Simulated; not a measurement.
# Stack of 1T-MnSe2 under Y2CO2 MXene, shifted by a third of the diagonal in a perpendicular field, part 3 of 3

Aim: how the stack of 1T-MnSe2 under Y2CO2 MXene, shifted by a third of the diagonal screens a field along its normal, and what the field does to its bands. A positive field points along +c.

Plane-wave DFT, LDA+U, built-in PAW.

So far. Step 7 (Atoms held, field 0.2 V/Å): The dipole is 0.135 e·Å, 0.139 e·Å from its value without field.

## Step 8: Atoms held, field 0.3 V/Å

input.yaml reads:

```yaml
crystal:
  lattice:
    - [3.5183499117, 0.0, 0.0]
    - [-1.7591749559, 3.0469804029, 0.0]
    - [0.0, 0.0, 28.0773205491]
  atoms:
    - { symbol: Se, position: [0.6666666667, 0.3333333333, 0.3205434074], spin: -0.25 }
    - { symbol: Mn, position: [0.0, 0.0, 0.3709900337], spin: 3.58 }
    - { symbol: Se, position: [0.3333333333, 0.6666666667, 0.4214907224], spin: -0.27 }
    - { symbol: O, position: [0.6666666667, 0.3333333333, 0.5125674136], spin: -0.13 }
    - { symbol: "Y", position: [0.0, 0.0, 0.5381282222], spin: -0.03 }
    - { symbol: C, position: [0.3333333333, 0.6666666667, 0.59577524], spin: -1.12 }
    - { symbol: "Y", position: [0.6666666667, 0.3333333333, 0.6545115309], spin: -0.03 }
    - { symbol: O, position: [0.0, 0.0, 0.6794565926], spin: -0.09 }
magnetization:
  spin_polarized: true
kpoints:
  mp_grid: { grid: [18, 18, 1] }
  band_path:
    path: [[0, 0, 0], [0.5, 0, 0], [0.33333333, 0.33333333, 0], [0, 0, 0]]
    npoints: 16
hamiltonian:
  xc: lda
  hubbard: { sites: [{ species: Mn, l: d, u_eff: 4.0 }] }
scf:
  occupations: { method: fermi_dirac, width: 0.05 }
  convergence: { dr2_threshold: 1.0e-10 }
efield:
  axis: 3
  dipole_correction: true
  ramp_position: 0.9583
  ramp_width: 0.0835
  amplitude: 0.3
output:
  dos: { projected: true, e_range: [-6, 5] }
  bader: true
  write_potential: true
  write_density: true
  volumetric_format: npy
  elf: true
```

Command:

```sh
dft run input.yaml --threads 4 --pin off --max-ram 12288MiB --backend cpu --events-out ev --progress --plain --runs-dir out
```

Numbers of over 12 decimals in the logs are rounded to 6 here.

Output:

```text
[...]
Crystal: 8 atoms, lattice volume = 300.999 Å³
Basis set: ecut = 420 eV, 5883 PW (Γ)
Bands: 55, of which v1, the nominal top of the filled ones, is band 43 counted from 1 (42 counted from 0)
Symmetry: 6 space group operations
k-points: 37 of 324 (time reversal used)
[...]
Starting moments: Σ|m| = 5.5 μB on 8 of 8 sites
[...]
0     Se     -0.5158     0.0011    -0.3391
     1     Mn      0.9817     0.0022     3.7584
     2     Se     -0.4761     0.0011    -0.3655
     3      O     -1.2990     0.0002    -0.1473
     4      Y      1.9603     0.0002    -0.0807
     5      C     -1.3123     0.0000    -1.3819
     6      Y      1.9687     0.0002    -0.0799
     7      O     -1.3075     0.0002    -0.1130
  estimated error of the sums over rays = 6.0e-4 e
[key lines of the parts left out:]
SCF converged after 31 iterations
Magnetization: 1.2510 μB (43.1255 up, 41.8745 down)
Free energy (F): -23454.796147 eV
Fermi energy:    1.164298 eV
Dipole field:    D = 0.123145 V/Å  (p = 0.204843 e·Å, saw-weighted, corrected)
```

It took 2.5 min on 4 threads of Arm Neoverse V2, shared host; peak memory 1.7 GiB; 9.3 min of CPU time.

The dipole is 0.205 e·Å, 0.209 e·Å from its value without field.

## Step 9: Response, atoms held

This step: plane-wave DFT, LDA+U, built-in PAW; response to a field along the normal, atoms held.

The dipoles give the slope, and the difference of two potentials shows where the field is screened.

This step gave:

```
equivalent conductor thickness p/(ε₀AE) : 11.76 Å
distance between the outer atoms        : 10.08 Å
```

Dipole of the cell against applied field:

```tsv
applied field (V/Å)	dipole of the cell (e·Å)
-0.050	-0.0391
0.000	-0.00432
0.050	0.0305
0.100	0.0653
0.200	0.135
0.300	0.205
```

Table of total moment by applied field:

```tsv
applied field (V/Å)	total moment (μB)
-0.050	1.26
0.000	1.26
0.050	1.26
0.100	1.26
0.200	1.25
0.300	1.25
```

Local field over the applied field, running mean. From the potentials at -0.05 and 0.05 V/Å; running mean over 2.5 Å. The local field over applied field by z:

```tsv
z (Å)	local field over applied field
4.5	0.998
5.0	0.995
5.5	0.986
6.0	0.961
6.5	0.902
7.0	0.788
7.5	0.626
8.0	0.446
8.5	0.269
9.0	0.125
9.5	0.0419
10.0	0.0108
10.5	0.00273
11.0	0.00623
11.5	0.00942
12.0	0.00617
12.5	0.00111
13.0	-0.00316
13.5	-0.00604
14.0	-0.00752
14.5	-0.00679
15.0	-0.00184
15.5	0.00612
16.0	0.0159
16.5	0.0440
17.0	0.0742
17.5	0.0912
18.0	0.121
18.5	0.182
19.0	0.278
19.5	0.414
20.0	0.581
20.5	0.741
21.0	0.870
21.5	0.948
22.0	0.981
22.5	0.994
23.0	0.998
23.5	0.999
```

Electrons, planar mean, per unit field. Table of induced electron density by z:

```tsv
z (Å)	induced electron density (e/Å³ per V/Å)
4.5	6.2e-6
5.0	2.0e-5
5.5	6.2e-5
6.0	1.8e-4
6.5	5.1e-4
7.0	0.00126
7.5	0.00258
8.0	0.00345
8.5	0.00191
9.0	8.8e-4
9.5	5.8e-4
10.0	-3.5e-4
10.5	-3.4e-4
11.0	6.9e-5
11.5	6.6e-5
12.0	1.2e-4
12.5	5.9e-5
13.0	1.5e-5
13.5	-3.9e-7
14.0	4.4e-5
14.5	-2.2e-5
15.0	1.3e-5
15.5	-1.8e-4
16.0	-2.7e-4
16.5	1.0e-4
17.0	-6.8e-4
17.5	-0.00107
18.0	6.4e-4
18.5	2.5e-4
19.0	-0.00188
19.5	-0.00240
20.0	-0.00308
20.5	-0.00172
21.0	-7.1e-4
21.5	-2.5e-4
22.0	-7.9e-5
22.5	-2.3e-5
23.0	-6.8e-6
23.5	-1.9e-6
```

By hand: between -0.05 and 0.05 V/Å the dipole changes by 0.06964 e·Å, a slope of 0.6964 e·Å²/V. A perfect conductor of thickness t has p = ε₀AEt, so t = 180.95 × 0.6964 / 10.720 = 11.76 Å (e/ε₀ = 180.95 V·Å, A in Å²).

The induced dipole is that of a conductor 11.76 Å thick.

## Step 10: A changed input: basis.ecutwfc = "500 eV"

This step: plane-wave DFT, LDA+U, built-in PAW.

A run with a changed input: it repeats the earlier run at 0.05 V/Å with basis.ecutwfc to 500 eV.

Changes to input.yaml since step 8:

```diff
@@ -30,8 +30,6 @@
   dipole_correction: true
-  ramp_position: 0.9583
-  ramp_width: 0.0835
-  amplitude: 0.3
+  ramp_position: 0.97
+  ramp_width: 0.06
+  amplitude: 0.05
 output:
-  dos: { projected: true, e_range: [-6, 5] }
-  bader: true
   write_potential: true
@@ -39,2 +37,3 @@
   volumetric_format: npy
-  elf: true
+basis:
+  ecutwfc: "500 eV"
```

Output:

```text
[...]
Crystal: 8 atoms, lattice volume = 300.999 Å³
Basis set: ecut = 500 eV, 7615 PW (Γ)
Bands: 55, of which v1, the nominal top of the filled ones, is band 43 counted from 1 (42 counted from 0)
Symmetry: 6 space group operations
k-points: 37 of 324 (time reversal used)
[...]
Starting moments: Σ|m| = 5.5 μB on 8 of 8 sites
[...]
SCF iter   1: F=—  HF=-23463.896696 eV  |F-HF|=—  |Δ(HF+E_count)|=         —  Δρ=5.29e-2 (↑5.29e-2 ↓3.99e-2)  dr2=1.52e2  dr2_m=7.05e-1  M=3.055 μB ∫|m|=4.834 μB  β_m=0.30  ethr=3.10e-3  p=0.037 e·Å  D=2.22e-2 V/Å  ΔV_dip=-0.62 eV  dr2_dipole=5.20e1  V_vac-E_F(+/−)=8.50/7.84 eV  ⟨swp⟩=8.4  Hψ=17780  notcnv=0  defer=33
[...]
SCF iter  29: F=-23454.790054 eV  HF=-23454.790054 eV  |F-HF|=1.27e-10  |Δ(HF+E_count)|=  1.42e-10  Δρ=1.01e-7 (↑9.17e-8 ↓1.01e-7)  dr2=5.71e-11  dr2_m=4.44e-12  M=1.260 μB ∫|m|=6.406 μB  ethr=1.00e-12  p=0.031 e·Å  D=1.83e-2 V/Å  ΔV_dip=-0.52 eV  dr2_dipole=1.29e-11  V_vac-E_F(+/−)=5.96/5.19 eV  ⟨swp⟩=17.7  Hψ=19201  notcnv=0
SCF 1 converged in 29 iterations: F = -23454.790054 eV  dr2 = 5.71e-11
[...]
SCF converged after 29 iterations
Magnetization: 1.2596 μB (43.1298 up, 41.8702 down)
Absolute magnetization: 6.3719 μB (∫|ρ↑−ρ↓|, with the PAW one-centre terms)
[...]
Per-site moments (μB) at R_I (Å): [(-0.253256, 1.021508), (3.582142, 1.021508), (-0.270869, 1.021866), (-0.134620, 0.888679), (-0.027784, 0.888679), (-1.130736, 1.071392), (-0.026893, 0.886329), (-0.093074, 0.886329)]
Free energy (F): -23454.790054 eV
[...]
Internal energy: -23454.767557 eV  (E = F + TS)
E sigma→0 (E₀):  -23454.778805 eV
Entropy (-TS):   -0.022497 eV (-2.812 meV/atom)
Fermi energy:    1.210705 eV
Dipole field:    D = 0.018343 V/Å  (p = 0.030512 e·Å, saw-weighted, corrected)
Work function:   not extracted (applied field tilts the vacuum); planar V_es + V_field profile in the machine report
[...]
--- Band table (eV; the first three rows and the last of 74) ---
  k-point 0 ↑: bands = [... 39 lower, 0.2223, 1.5168, 1.5758, 1.5758, 2.8108, 2.8108, 2.8916, 2.8916, ... 8 higher]
  k-point 1 ↑: bands = [... 39 lower, 0.2785, 1.3290, 1.5217, 1.5887, 2.5880, 2.6918, 2.7606, 2.8428, ... 8 higher]
  k-point 2 ↑: bands = [... 39 lower, 0.4045, 0.8425, 1.3617, 1.6325, 2.0689, 2.2435, 2.6083, 2.7476, ... 8 higher]
  k-point 36 ↓: bands = [... 39 lower, -0.3979, -0.0471, 0.0523, 3.4576, 3.7194, 3.7681, 3.9396, 4.0084, ... 8 higher]
Occupation matrices written to <dir>
```

Wall time 2.7 min (4 threads); peak memory 2.2 GiB.

Numbers from this step:

```
energy at zero smearing : -23454.7788 eV
total moment            : 1.260 μB
site moments            : -0.2533, 3.582, -0.2709, -0.1346, -0.02778, -1.131, -0.02689, -0.09307 μB
dipole along the normal : 0.03051 e·Å
```

Deep bands are left out, so band numbers here count from the lowest band kept and differ from the log's. Electronic bands along the path, in eV, zero at the Fermi level; # counts the bands kept:

```tsv
point	up #15	up #17	up #18	up #19	down #12	down #13	down #14	down #15
Γ	0.31	0.37	1.60	1.60	0.16	0.16	0.31	0.31
halfway	-1.01	-0.36	0.19	0.56	-0.99	-0.90	-0.60	-0.30
M	-1.86	-0.91	0.08	0.62	-1.68	-1.63	-1.06	-0.58
halfway	-2.12	-0.78	-0.07	0.12	-1.92	-1.61	-1.14	-0.90
K	-2.33	-0.47	-0.42	-0.33	-1.89	-1.61	-1.26	-1.16
halfway	-1.76	-0.37	0.29	0.54	-1.34	-0.97	-0.66	-0.57
Γ	0.31	0.37	1.60	1.60	0.16	0.16	0.31	0.31
```

```tsv
quantity	this run	earlier run	difference
dipole along the normal (e·Å)	0.03051	0.03051	2.8e-6
total moment (μB)	1.260	1.260	-1.6e-5
```

Nothing in the table moves by 0.01 in its unit (for the dipole 0.5 % and 5e-5 e·Å). The run took 29 SCF cycles against 30.

Of the bands kept, 9 cross the Fermi level on this path, both spins counted.

## Step 11: A changed input

An input spoilt on purpose, to show how the run answers: it repeats the earlier run at 0.05 V/Å with efield.ramp_position from 0.97 to 0.499, and scf.max_iter set to 50.

Changes to input.yaml since step 10:

```diff
@@ -27,2 +27,3 @@
   convergence: { dr2_threshold: 1.0e-10 }
+  max_iter: 50
 efield:
@@ -30,3 +31,3 @@
   dipole_correction: true
-  ramp_position: 0.97
+  ramp_position: 0.499
   ramp_width: 0.06
@@ -37,3 +38 @@
   volumetric_format: npy
-basis:
-  ecutwfc: "500 eV"
```

Output:

```text
Se: projections on atomic orbitals take those of the free atom [Ar] 3d10 4s2 4p4, of charge +0.00 (hamiltonian.pseudopotentials.projection_atoms); the dataset's partial waves leave at most 2.3e-6 of an orbital's norm unspanned inside its sphere
Mn: projections on atomic orbitals take those of the free atom [Ne] 3s2 3p6 3d5 4s2, of charge +0.00 (hamiltonian.pseudopotentials.projection_atoms); the dataset's partial waves leave at most 9.0e-7 of an orbital's norm unspanned inside its sphere
O: projections on atomic orbitals take those of the free atom [He] 2s2 2p4, of charge +0.00 (hamiltonian.pseudopotentials.projection_atoms); the dataset's partial waves leave at most 1.9e-8 of an orbital's norm unspanned inside its sphere
Y: projections on atomic orbitals take those of the free atom [Ar 3d10] 4s2 4p6 4d1 5s2, of charge +0.00 (hamiltonian.pseudopotentials.projection_atoms); the dataset's partial waves leave at most 3.7e-6 of an orbital's norm unspanned inside its sphere
C: projections on atomic orbitals take those of the free atom [He] 2s2 2p2, of charge +0.00 (hamiltonian.pseudopotentials.projection_atoms); the dataset's partial waves leave at most 3.7e-9 of an orbital's norm unspanned inside its sphere
Engine: dft, aarch64-unknown-linux-gnu
Pseudopotentials: kind: paw
Pseudopotential: Se, paw, valence charge 16, recommended cutoff 420 eV (normal), Se.paw
Pseudopotential: Mn, paw, valence charge 15, recommended cutoff 420 eV (normal), Mn.paw
Pseudopotential: O, paw, valence charge 6, recommended cutoff 420 eV (normal), O.paw
Pseudopotential: Y, paw, valence charge 11, recommended cutoff 420 eV (normal), Y.paw
Pseudopotential: C, paw, valence charge 4, recommended cutoff 420 eV (normal), C.paw
Functional definition: SPW92
  exchange = slater_x
  correlation = pw_c
Crystal: 8 atoms, lattice volume = 300.999 Å³
Basis set: ecut = 420 eV, 5883 PW (Γ)
Bands: 55, of which v1, the nominal top of the filled ones, is band 43 counted from 1 (42 counted from 0)
Symmetry: 6 space group operations
k-points: 37 of 324 (time reversal used)
Non-local potential: Se, projectors of the file, l = 0: 2, l = 1: 2, l = 2: 3, l = 3: 1
Non-local potential: Mn, projectors of the file, l = 0: 3, l = 1: 2, l = 2: 3, l = 3: 1
Non-local potential: O, projectors of the file, l = 0: 2, l = 1: 2, l = 2: 1
Non-local potential: Y, projectors of the file, l = 0: 3, l = 1: 2, l = 2: 2, l = 3: 1
Non-local potential: C, projectors of the file, l = 0: 2, l = 1: 2, l = 2: 1
PAW form: soft (Blöchl's): semilocal exchange-correlation on the pseudo side does not see the compensation charge
PAW frozen core: Se, regenerated for the run's functional, and the local potential with it (the file was generated under x = pbe(κ = 0.804, μ = 0.219515), c = pbe(β = 0.066725))
PAW frozen core: Mn, regenerated for the run's functional, and the local potential with it (the file was generated under x = pbe(κ = 0.804, μ = 0.219515), c = pbe(β = 0.066725))
PAW frozen core: O, regenerated for the run's functional, and the local potential with it (the file was generated under x = pbe(κ = 0.804, μ = 0.219515), c = pbe(β = 0.066725))
PAW frozen core: Y, regenerated for the run's functional, and the local potential with it (the file was generated under x = pbe(κ = 0.804, μ = 0.219515), c = pbe(β = 0.066725))
PAW frozen core: C, regenerated for the run's functional, and the local potential with it (the file was generated under x = pbe(κ = 0.804, μ = 0.219515), c = pbe(β = 0.066725))
PAW one-centre angular grid: Se, 590 points (default); XC on 64 Gauss nodes
PAW one-centre angular grid: Mn, 590 points (default); XC on 64 Gauss nodes
PAW one-centre angular grid: O, 110 points (default); XC on 64 Gauss nodes
PAW one-centre angular grid: Y, 590 points (default); XC on 64 Gauss nodes
PAW one-centre angular grid: C, 110 points (default); XC on 64 Gauss nodes
Initial density: superposition of atomic densities (neutral atoms: chi_scale 0, normalization atom, screened)
Starting moments: Σ|m| = 5.5 μB on 8 of 8 sites
Initial wavefunctions: pseudopotential atomic-orbital guess
Functional: x = slater, c = lda
Error: efield: ion 3 (O) at fractional coordinate 0.5126 along the field axis lies inside the sawtooth ramp with 2 of the planes that the density is read on at each end, [0.4886, 0.5694] — the ramp must sit in vacuum (an ion there feels the fictitious reversed slope); set or move the ramp (efield.ramp_position / ramp_width) or move the geometry
```

The job ended after 1.4 s (4 threads; peak memory 0.88 GiB).

The input was rejected at the start.

The program's message: “Error: efield: ion 3 (O) at fractional coordinate 0.5126 along the field axis lies inside the sawtooth ramp with 2 of the planes that the density is read on at each end, [0.4886, 0.5694] — the ramp mu …”

The fault put into the input: the ramp among the atoms.

## Step 12: What came out

| Quantity | Value |
| --- | --- |
| gap without field | none |
| work function, upper face | 5.61 eV |
| step between the vacuum levels | 0.0729 eV |
| equivalent conductor thickness, atoms held | 11.8 Å |

In words: The induced dipole equals that of a perfect conductor 11.76 Å thick, while the outer atoms lie 10.08 Å apart. The two faces differ: the vacuum level above lies 0.07 eV higher than the one below. There is no gap over 0.03 eV, with or without the field. The magnetic order is the one reached from the typed start; other orders were not compared. Spin-orbit coupling is left out. The MXene's terminations sit over the metal atoms of its far layer; the site over carbon or nitrogen, which some compounds prefer, was not run.

[Logs are printed without paths, hosts, clocks, repeated set-up lines and the standing remarks that a program may print on its own settings, such as how far it seeks lower states.]

[Hosts, paths, dates, database ids (printed as entryN), source tags and the programs' standing remarks are cut or masked in the printed files.]

[Maps of the electrostatic potential energy from the program leave out the sawtooth potential of an applied field or a dipole correction, so their vacuum need not be flat; planar profiles and work functions include it.]
